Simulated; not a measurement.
# I(V) of Fe(100) / 1 layer LiH / Fe(100), part 2 of 3

How much leaks through the barrier in Fe(100) / 1 layer LiH / Fe(100)?

unnamed code; plane-wave DFT, PBE+D3(BJ), PAW files, collinear spin; relaxation of a short slab with its lowest layers held; PAW set soft_1 (the session's first sound run).

So far. Step 2 (Relaxing the junction's middle): The largest force component on a free atom ends at 0.017 eV/Å, under the tolerance of 0.03, after 15 steps.

## Step 3: The bias sweep

Bulk layers are now laid under and over the relaxed middle, so that the leads repeat exactly. The density is solved on a 7×7 mesh with one point along the slab's normal, since vacuum closes the cell; the transmission takes a finer 18×18 mesh, because tunnelling weighs small parts of the zone. The current is taken at 300 K, and the energy step of 0.036 eV resolves that Fermi function; the density is filled with the wider smearing of 0.1 eV, which the coarser mesh needs. The outer part of each lead acts as a reservoir.

This step: plane-wave DFT, PBE, PAW files, collinear spin; density and current solved under bias between two reservoirs (Landauer), middle relaxed in a short slab, bulk layers laid on; PAW set soft_1.

System of this step: Fe(100) / 1 layer LiH / Fe(100). The cell holds 33 atoms: 31 Fe, 1 H and 1 Li. Its edges and angles: a = 2.866 Å, b = 2.866 Å, c = 58.555 Å, α = 90.0°, β = 90.0°, γ = 90.0°. It derives from LiH and Fe. Regions: left lead, 16 atoms (16 Fe); barrier, 2 atoms (1 H and 1 Li); right lead, 15 atoms (15 Fe). Vacuum lies along c.

File input.yaml:

```yaml
crystal:
  lattice:
    - [2.8665, 0.0, 0.0]
    - [0.0, 2.8665, 0.0]
    - [0.0, 0.0, 58.5545574773]
  atoms:
    - { symbol: Fe, position: [0.5, 0.5, 0.1195466297], spin: 3.0 }
    - { symbol: Fe, position: [0.0, 0.0, 0.1440238021], spin: 3.0 }
    - { symbol: Fe, position: [0.5, 0.5, 0.1685009746], spin: 3.0 }
    - { symbol: Fe, position: [0.0, 0.0, 0.192978147], spin: 3.0 }
    - { symbol: Fe, position: [0.5, 0.5, 0.2174553194], spin: 3.0 }
    - { symbol: Fe, position: [0.0, 0.0, 0.2419324919], spin: 3.0 }
    - { symbol: Fe, position: [0.5, 0.5, 0.2664096643], spin: 3.0 }
    - { symbol: Fe, position: [0.0, 0.0, 0.2908868367], spin: 3.0 }
    - { symbol: Fe, position: [0.5, 0.5, 0.3153640091], spin: 3.0 }
    - { symbol: Fe, position: [0.0, 0.0, 0.3398411816], spin: 3.0 }
    - { symbol: Fe, position: [0.5, 0.5, 0.364318354], spin: 3.0 }
    - { symbol: Fe, position: [0.0, 0.0, 0.3887955264], spin: 3.0 }
    - { symbol: Fe, position: [0.5, 0.5, 0.4132726989], spin: 3.0 }
    - { symbol: Fe, position: [0.0, 0.0, 0.4377498713], spin: 3.0 }
    - { symbol: Fe, position: [0.5, 0.5, 0.4633093318], spin: 3.0 }
    - { symbol: Fe, position: [0.0, 0.0, 0.4844203738], spin: 3.0 }
    - { symbol: H, position: [0.0, 0.0, 0.5132554862] }
    - { symbol: Li, position: [0.5, 0.5, 0.5132509927] }
    - { symbol: Fe, position: [0.0, 0.0, 0.5416668392], spin: 3.0 }
    - { symbol: Fe, position: [0.5, 0.5, 0.5622501287], spin: 3.0 }
    - { symbol: Fe, position: [0.0, 0.0, 0.5867273011], spin: 3.0 }
    - { symbol: Fe, position: [0.5, 0.5, 0.6112044736], spin: 3.0 }
    - { symbol: Fe, position: [0.0, 0.0, 0.635681646], spin: 3.0 }
    - { symbol: Fe, position: [0.5, 0.5, 0.6601588184], spin: 3.0 }
    - { symbol: Fe, position: [0.0, 0.0, 0.6846359909], spin: 3.0 }
    - { symbol: Fe, position: [0.5, 0.5, 0.7091131633], spin: 3.0 }
    - { symbol: Fe, position: [0.0, 0.0, 0.7335903357], spin: 3.0 }
    - { symbol: Fe, position: [0.5, 0.5, 0.7580675081], spin: 3.0 }
    - { symbol: Fe, position: [0.0, 0.0, 0.7825446806], spin: 3.0 }
    - { symbol: Fe, position: [0.5, 0.5, 0.807021853], spin: 3.0 }
    - { symbol: Fe, position: [0.0, 0.0, 0.8314990254], spin: 3.0 }
    - { symbol: Fe, position: [0.5, 0.5, 0.8559761979], spin: 3.0 }
    - { symbol: Fe, position: [0.0, 0.0, 0.8804533703], spin: 3.0 }
magnetization:
  spin_polarized: true
kpoints:
  mp_grid: { grid: [7, 7, 1] }
hamiltonian:
  xc: pbe
  pseudopotentials: { kind: paw, paw: { folder: soft_1 } }
scf:
  occupations: { method: fermi_dirac, width: 0.1 }
  max_iter: 80
output:
  current_voltage:
    leads: [[5, 7], [26, 28]]
    bias: [0.25, 0.5, 1.0]
    kmesh: [18, 18]
    de: 0.036
    electrode_ends: [15, 18]
  write_potential: true
  write_density: true
  volumetric_format: npy
  elf: true
```

Command:

```console
$ dft run input.yaml --threads 4 --pin off --max-ram 15360MiB --backend cpu --events-out ev --progress --plain --runs-dir out
```

Numbers of over 12 decimals in the logs are rounded to 6 here.

What it wrote:

```text
[...]
Crystal: 33 atoms, lattice volume = 481.132 Å³
Basis set: ecut = 420 eV, 9399 PW (Γ)
Bands: 356, of which v1, the nominal top of the filled ones, is band 250 counted from 1 (249 counted from 0)
Symmetry: 8 space group operations
[...]
k-points: 10 of 49
[...]
Starting moments: Σ|m| = 93 μB on 31 of 33 sites
[...]
SCF iter   1: F=—  HF=-139114.132151 eV  |F-HF|=—  |Δ(HF+E_count)|=         —  Δρ=9.65e-2 (↑9.65e-2 ↓5.17e-2)  dr2=2.25e2  dr2_m=1.59e1  M=68.981 μB ∫|m|=70.302 μB  β_m=0.30  ethr=3.10e-3  ⟨swp⟩=6.5  Hψ=28135  notcnv=0  defer=503
[...]
SCF iter  19: F=-139112.797207 eV  HF=-139112.797207 eV  |F-HF|=4.35e-8  |Δ(HF+E_count)|=   1.66e-9  Δρ=1.53e-6 (↑1.53e-6 ↓1.19e-6)  dr2=4.40e-8  dr2_m=6.85e-10  M=70.847 μB ∫|m|=74.624 μB  ethr=5.02e-12  ⟨swp⟩=11.9  Hψ=39903  notcnv=0
SCF 1 converged in 19 iterations: F = -139112.797207 eV  dr2 = 4.40e-8
[...]
bias +0 V, iteration  1: dr2 2.79e-1 eV, mean Fermi level 12.6994 eV
bias +0 V, iteration  2: dr2 1.50e-1 eV, mean Fermi level 12.7021 eV
bias +0 V, iteration  3: dr2 3.67e-3 eV, mean Fermi level 12.6983 eV
bias +0 V, iteration  4: dr2 6.33e-4 eV, mean Fermi level 12.7035 eV
bias +0 V, iteration  5: dr2 8.21e-4 eV, mean Fermi level 12.7020 eV
bias +0 V, iteration  6: dr2 5.63e-4 eV, mean Fermi level 12.7027 eV
bias +0 V, iteration  7: dr2 8.57e-4 eV, mean Fermi level 12.7019 eV
bias +0 V, iteration  8: dr2 4.00e-5 eV, mean Fermi level 12.7030 eV
bias +0 V, iteration  9: dr2 1.55e-4 eV, mean Fermi level 12.7026 eV
bias +0 V, iteration 10: dr2 3.01e-5 eV, mean Fermi level 12.7028 eV
bias +0 V, iteration 11: dr2 9.84e-6 eV, mean Fermi level 12.7028 eV
bias +0 V, iteration 12: dr2 1.27e-6 eV, mean Fermi level 12.7028 eV
bias +0 V, iteration 13: dr2 9.73e-7 eV, mean Fermi level 12.7029 eV
bias +0 V, iteration 14: dr2 8.49e-7 eV, mean Fermi level 12.7028 eV
bias +0 V, iteration 15: dr2 1.05e-6 eV, mean Fermi level 12.7029 eV
bias +0 V, iteration 16: dr2 4.44e-7 eV, mean Fermi level 12.7028 eV
bias +0 V, iteration 17: dr2 7.01e-9 eV, mean Fermi level 12.7029 eV
bias +0.25 V, iteration  1: dr2 2.14e2 eV, mean Fermi level 12.7056 eV
bias +0.25 V, iteration  2: dr2 8.16e1 eV, mean Fermi level 12.7000 eV
bias +0.25 V, iteration  3: dr2 1.27e0 eV, mean Fermi level 12.6945 eV
bias +0.25 V, iteration  4: dr2 5.42e-1 eV, mean Fermi level 12.7070 eV
bias +0.25 V, iteration  5: dr2 3.94e-1 eV, mean Fermi level 12.6862 eV
bias +0.25 V, iteration  6: dr2 1.19e-1 eV, mean Fermi level 12.7003 eV
bias +0.25 V, iteration  7: dr2 8.25e-2 eV, mean Fermi level 12.6955 eV
bias +0.25 V, iteration  8: dr2 9.01e-3 eV, mean Fermi level 12.6983 eV
bias +0.25 V, iteration  9: dr2 1.66e-3 eV, mean Fermi level 12.6966 eV
bias +0.25 V, iteration 10: dr2 3.30e-3 eV, mean Fermi level 12.6981 eV
bias +0.25 V, iteration 11: dr2 2.46e-3 eV, mean Fermi level 12.6981 eV
bias +0.25 V, iteration 12: dr2 2.92e-4 eV, mean Fermi level 12.6980 eV
bias +0.25 V, iteration 13: dr2 4.01e-4 eV, mean Fermi level 12.6975 eV
bias +0.25 V, iteration 14: dr2 3.99e-4 eV, mean Fermi level 12.6978 eV
bias +0.25 V, iteration 15: dr2 3.61e-4 eV, mean Fermi level 12.6973 eV
bias +0.25 V, iteration 16: dr2 1.08e-4 eV, mean Fermi level 12.6976 eV
bias +0.25 V, iteration 17: dr2 4.54e-5 eV, mean Fermi level 12.6975 eV
bias +0.25 V, iteration 18: dr2 5.58e-6 eV, mean Fermi level 12.6976 eV
bias +0.25 V, iteration 19: dr2 3.99e-6 eV, mean Fermi level 12.6977 eV
bias +0.25 V, iteration 20: dr2 3.46e-6 eV, mean Fermi level 12.6976 eV
bias +0.25 V, iteration 21: dr2 2.53e-6 eV, mean Fermi level 12.6976 eV
bias +0.25 V, iteration 22: dr2 1.55e-6 eV, mean Fermi level 12.6976 eV
bias +0.25 V, iteration 23: dr2 7.77e-7 eV, mean Fermi level 12.6976 eV
[...]
bias +1 V, iteration 20: dr2 1.38e-5 eV, mean Fermi level 12.6921 eV
bias +1 V, iteration 21: dr2 1.88e-6 eV, mean Fermi level 12.6920 eV
bias +1 V, iteration 22: dr2 4.70e-6 eV, mean Fermi level 12.6920 eV
bias +1 V, iteration 23: dr2 3.54e-6 eV, mean Fermi level 12.6920 eV
bias +1 V, iteration 24: dr2 7.88e-6 eV, mean Fermi level 12.6920 eV
bias +1 V, iteration 25: dr2 6.92e-7 eV, mean Fermi level 12.6920 eV
bias +1 V, iteration 26: dr2 1.14e-6 eV, mean Fermi level 12.6921 eV
bias +1 V, iteration 27: dr2 9.14e-7 eV, mean Fermi level 12.6920 eV
bias +1 V, iteration 28: dr2 3.30e-7 eV, mean Fermi level 12.6921 eV
bias +1 V, iteration 29: dr2 1.77e-7 eV, mean Fermi level 12.6920 eV
bias +1 V, iteration 30: dr2 1.04e-7 eV, mean Fermi level 12.6921 eV
bias +1 V, iteration 31: dr2 7.83e-8 eV, mean Fermi level 12.6920 eV
transmission: 330 of 3300 steps passed
transmission: 660 of 3300 steps passed
[...]
transmission: 3740 of 3740 steps passed
[...]
SCF converged after 19 iterations
Magnetization: 70.8467 μB (285.4234 up, 214.5766 down)
Absolute magnetization: 74.6278 μB (∫|ρ↑−ρ↓|, with the PAW one-centre terms)
[...]
Per-site moments (μB) at R_I (Å): [(2.983741, 1.024016), (2.415655, 1.024016), (2.413458, 1.024016), (2.292875, 1.024016), (2.297123, 1.024016), (2.275388, 1.024016), (2.279803, 1.024016), (2.271772, 1.024016), (2.275826, 1.024016), (2.273630, 1.024016), (2.281050, 1.024016), (2.309727, 1.024016), (2.308628, 1.024016), (2.433542, 1.024016), (2.094723, 0.979327), (1.880980, 0.696476), (-0.015697, 0.686241), (-0.020866 [...]
Free energy (F): -139112.797207 eV
[...]
Internal energy: -139111.679692 eV  (E = F + TS)
E sigma→0 (E₀):  -139112.238449 eV
Entropy (-TS):   -1.117514 eV (-33.864 meV/atom)
Fermi energy:    12.695611 eV
[...]
--- Band table (eV; the first three rows and the last of 20) ---
  k-point 0 ↑: bands = [... 246 lower, 11.5749, 11.5850, 11.6029, 11.6237, 11.6280, 11.6280, 11.6285, 11.6411, ... 102 higher]
  k-point 1 ↑: bands = [... 246 lower, 11.4995, 11.5394, 11.5706, 11.5817, 11.6141, 11.6190, 11.6386, 11.6446, ... 102 higher]
  k-point 2 ↑: bands = [... 246 lower, 11.5329, 11.5437, 11.5469, 11.5531, 11.5539, 11.5613, 11.5777, 11.6179, ... 102 higher]
  k-point 9 ↓: bands = [... 246 lower, 14.5400, 14.5825, 14.5998, 14.6017, 14.6203, 14.6238, 14.6292, 14.6293, ... 102 higher]
--- Current–voltage curve ---
  leads      : [5, 7] from 7.00 to 25.63 and [26, 28] from 32.92 to 51.55 Å, reservoirs outside 18.86 and 39.70
  electrodes : end at 28.37 and 31.72 Å
  density    : 374 bands, filled at a thermal energy of 1.000e-1 eV; current at 300 K
  bias (V)   current (A)   every other point   every other energy   edges, levels   drop (V)   electrons moved   misfit (meV)   iterations
        +0      0.0000e0            0.0000e0             0.0000e0        0.0000e0     +0.000            0.00e0           43.1   17
     +0.25     5.4045e-6           5.7035e-6            5.4248e-6       2.9494e-8     +0.205           3.47e-3           47.5   24
      +0.5     1.0004e-5           1.0496e-5            1.0017e-5       2.7862e-8     +0.419           8.62e-3           50.2   24
        +1     1.7349e-5           1.7701e-5            1.7388e-5       2.7169e-7     +0.861           1.76e-2           51.1   31
  At 0 V the conductance is 2.3542e-5 S, 2.8650e14 S/m².
```

Run time: 90 min. Hardware: 4 threads of Intel Xeon Platinum 8259CL at 2.50GHz (Skylake/Cascade Lake), shared host; peak memory 6.5 GiB.

This step gave:

```yaml
free_energy: -139112.7972 eV
energy_at_zero_smearing: -139112.2384 eV
fermi_energy: 12.70 eV
magnetization: 70.85 μB
absolute_magnetization: 74.63 μB
conductance_at_0_v: 2.87e14 S/m²
conductance_at_0_v_per_cell: 0.3038 G₀
current_at_0p25_v: 5.40e-6 A
voltage_drop_at_0p25_v: 0.2049 V
current_at_0p5_v: 1.00e-5 A
voltage_drop_at_0p5_v: 0.4188 V
current_at_1_v: 1.73e-5 A
voltage_drop_at_1_v: 0.8609 V
cell_area: 8.217 Å²
i_v_at_the_lowest_positive_bias_per_cell: 0.2790 G₀
```

Cell area 8.217 Å². Current through one cell against bias:

```
bias (V)  I (μA)  current ampere up (μA)  current_ampere down (μA)
   0.000       0                       0                         0
   0.250    5.40                    4.56                     0.844
   0.500    10.0                    8.75                      1.26
   1.000    17.3                    15.9                      1.48
```

Curves for up to five of the biases; the window between the two Fermi levels is ±V/2. Table of transmission per spin, zone mean, spin up by energy, zero at the mean Fermi level; read off at these points:

```
energy (eV)    0 V  0.25 V  0.5 V    1 V
     -0.792      -       -      -  0.280
     -0.720      -       -      -  0.309
     -0.648      -       -      -  0.276
     -0.612      -       -      -  0.289
     -0.540      -       -  0.605  0.436
     -0.468      -       -  0.660  0.481
     -0.396      -   0.755  0.636  0.506
     -0.360      -   0.737  0.642  0.513
     -0.288  0.708   0.665  0.599  0.460
     -0.216  0.634   0.604  0.537  0.397
     -0.144  0.582   0.563  0.500  0.373
     -0.108  0.577   0.525  0.429  0.349
     -0.036  0.539   0.486  0.410  0.345
      0.000  0.457   0.446  0.420  0.337
      0.036  0.480   0.419  0.384  0.370
      0.108  0.489   0.438  0.401  0.367
      0.144  0.552   0.459  0.429  0.380
      0.216  0.625   0.617  0.460  0.430
      0.288  0.716   0.687  0.619  0.406
      0.360      -   0.692  0.674  0.403
      0.396      -   0.725  0.658  0.388
      0.468      -       -  0.699  0.421
      0.540      -       -  0.695  0.463
      0.612      -       -      -  0.563
      0.648      -       -      -  0.561
      0.720      -       -      -  0.659
      0.792      -       -      -  0.663
```

Curves for up to five of the biases; the window between the two Fermi levels is ±V/2. Table of transmission per spin, zone mean, spin down by energy, zero at the mean Fermi level; read off at these points:

```
energy (eV)     0 V  0.25 V    0.5 V     1 V
     -0.792       -       -        -   0.152
     -0.684       -       -        -   0.176
     -0.576       -       -        -   0.120
     -0.468       -       -    0.192  0.0872
     -0.324       -   0.213    0.180  0.0562
     -0.216   0.245   0.198    0.106  0.0461
     -0.180   0.270   0.129    0.102  0.0477
     -0.108   0.158   0.102   0.0760  0.0515
      0.000   0.112   0.101   0.0898  0.0223
      0.108  0.0820  0.0661   0.0471  0.0255
      0.216  0.0657  0.0432   0.0207  0.0156
      0.324       -  0.0209  0.00721  0.0147
      0.468       -       -   0.0163  0.0163
      0.576       -       -        -  0.0263
      0.684       -       -        -  0.0653
      0.792       -       -        -  0.0918
```

The open channels of the leads at 0 V, zone mean by energy, zero at the Fermi level:

```
energy (eV)  channels left up  channels_left down  channels right up  channels_right down
     -0.288              2.19                1.18               2.17                 1.22
     -0.252              2.20                1.13               2.15                 1.14
     -0.216              2.17                1.10               2.17                 1.10
     -0.180              2.20                1.03               2.15                 1.03
     -0.144              2.18                1.03               2.18                 1.03
     -0.108              2.10               0.994               2.10                0.981
     -0.072              2.07               0.969               2.07                0.969
     -0.036              2.07               0.870               2.06                0.858
      0.000              1.93               0.883               1.93                0.870
      0.036              1.91               0.870               1.86                0.870
      0.072              1.76               0.815               1.76                0.815
      0.108              1.54               0.796               1.54                0.821
      0.144              1.44               0.846               1.44                0.846
      0.180              1.23               0.883               1.23                0.883
      0.216              1.21               0.907               1.21                0.907
      0.252              1.13               0.858               1.13                0.858
      0.288              1.10               0.895               1.10                0.895
```

Hartree potential energy less that at 0 V, planar mean against z:

```
z (Å)  0.25 V (eV)  0.5 V (eV)  1 V (eV)
    2       0.0421      0.0856     0.183
    4       0.0883       0.178     0.368
    6        0.120       0.241     0.493
    8        0.119       0.239     0.489
   10        0.118       0.237     0.485
   12        0.113       0.229     0.474
   14        0.108       0.219     0.456
   16        0.103       0.209     0.434
   18       0.0998       0.203     0.416
   20       0.0929       0.189     0.392
   22       0.0923       0.188     0.383
   24       0.0916       0.185     0.362
   26       0.0797       0.165     0.364
   28        0.104       0.233     0.435
   30       0.0191      0.0419    0.0875
   32      -0.0598      -0.142    -0.306
   34      -0.0848      -0.178    -0.398
   36      -0.0981      -0.204    -0.436
   38       -0.105      -0.216    -0.452
   40       -0.110      -0.225    -0.465
   42       -0.116      -0.234    -0.472
   44       -0.119      -0.240    -0.480
   46       -0.123      -0.247    -0.492
   48       -0.127      -0.253    -0.500
   50       -0.129      -0.257    -0.507
   52       -0.131      -0.261    -0.514
   54       -0.111      -0.220    -0.431
   56      -0.0650      -0.129    -0.248
   58      -0.0179     -0.0347   -0.0589
```

Spin density in the ca plane at fractional y = 0.000, with atoms of Fe and H within 0.2 Å of it.

Ten even steps from '0' (-0.1 e/Å³) to '9' (4.6 e/Å³), each cell a mean:
```
04630000147200002641000001451000146300001462
01100000011000000110000000110000011000000110
00000000000000000000000000000000000000000000
00000000000000000000000000000000000000000000
00000000000000000000000000000000000000000000
00000000000000000000000000000000000000000000
02410000024100001320000000231000024100000231
15951000169400003861000001662000169400002793
```
Columns run along c (16.0 Å, from fractional 0.38 to 0.65 of the cell), rows up along a (2.9 Å). Atoms in or near the plane, at fractional coordinates: Fe at (0.39, 0.00), Fe at (0.44, 0.00), Fe at (0.48, 0.00), H at (0.51, 0.00), Fe at (0.54, 0.00), Fe at (0.59, 0.00), Fe at (0.64, 0.00).

ELF in the ca plane at fractional y = 0.000, with atoms of Fe and H within 0.2 Å of it. It is the smooth field of the valence electrons, not physical close to the nuclei.

Values, 5 rows by 16 columns, each cell a mean:
```
0.44 0.33 0.27 0.49 0.29 0.26 0.54 0.44 0.69 0.46 0.31 0.27 0.54 0.26 0.26 0.52
0.21 0.25 0.35 0.20 0.26 0.33 0.20 0.27 0.37 0.20 0.28 0.31 0.19 0.32 0.29 0.19
0.32 0.34 0.35 0.31 0.33 0.37 0.31 0.25 0.24 0.30 0.36 0.34 0.29 0.36 0.36 0.29
0.23 0.23 0.34 0.23 0.24 0.30 0.24 0.32 0.49 0.22 0.25 0.29 0.23 0.29 0.26 0.23
0.54 0.39 0.24 0.62 0.32 0.25 0.69 0.49 0.74 0.57 0.36 0.26 0.69 0.25 0.28 0.67
```
Columns run along c (16.0 Å, from fractional 0.38 to 0.65 of the cell), rows up along a (2.9 Å). Atoms in or near the plane, at fractional coordinates: Fe at (0.39, 0.00), Fe at (0.44, 0.00), Fe at (0.48, 0.00), H at (0.51, 0.00), Fe at (0.54, 0.00), Fe at (0.59, 0.00), Fe at (0.64, 0.00).

Electrostatic potential energy in the ca plane at fractional y = 0.000, with atoms of Fe and H within 0.2 Å of it. With pseudopotentials it is smooth inside the atoms' cores, unlike the true potential.

Ten even steps from '0' (-46 eV) to '9' (15 eV), each cell a mean:
```
99610048995101599730027867840026995101599951
99853479998434799963369999974358998434899974
99988899999888999998899999998899999888999998
99999999999999999999999999999999999999999999
99999999999999999999999999999999999999999999
99975689999656899986679999986579998756899986
99721269996212699841138988851137996212699962
99510048994000489720017735730015994000499840
```
Columns run along c (16.0 Å, from fractional 0.36 to 0.64 of the cell; values clipped at the 3rd and 97th percentile), rows up along a (2.9 Å). Atoms in or near the plane, at fractional coordinates: Fe at (0.39, 0.00), Fe at (0.44, 0.00), Fe at (0.48, 0.00), H at (0.51, 0.00), Fe at (0.54, 0.00), Fe at (0.59, 0.00).

The biased cycles converged, and the potential of a lead differs from one period to the next by at most 51 meV, more than the few hundredths of an eV wanted.

By hand: at 1 V the transmission averages 0.223 per spin between −V/2 and V/2, so I ≈ G0 T V = 7.748×10⁻⁵ S × 0.223 × 1 V = 1.7e-5 A, against 1.7e-5 A from the program's sum.

## Step 4: Slope of the curve

This step: plane-wave DFT, PBE, PAW files, collinear spin; density and current solved under bias between two reservoirs (Landauer), differences of the sweep; PAW set soft_1.

dI/dV by differences against bias:

```
bias (V)  dI/dV by differences (G0 a cell)
   0.125                             0.279
   0.375                             0.237
   0.750                             0.190
```

[end of part 2 of 3]

[Logs are printed without paths, hosts, clocks, repeated set-up lines and the standing remarks that a program may print on its own settings, such as how far it seeks lower states.]

[Hosts, paths, dates, database ids (printed as entryN), source tags and the programs' standing remarks are cut or masked in the printed files.]
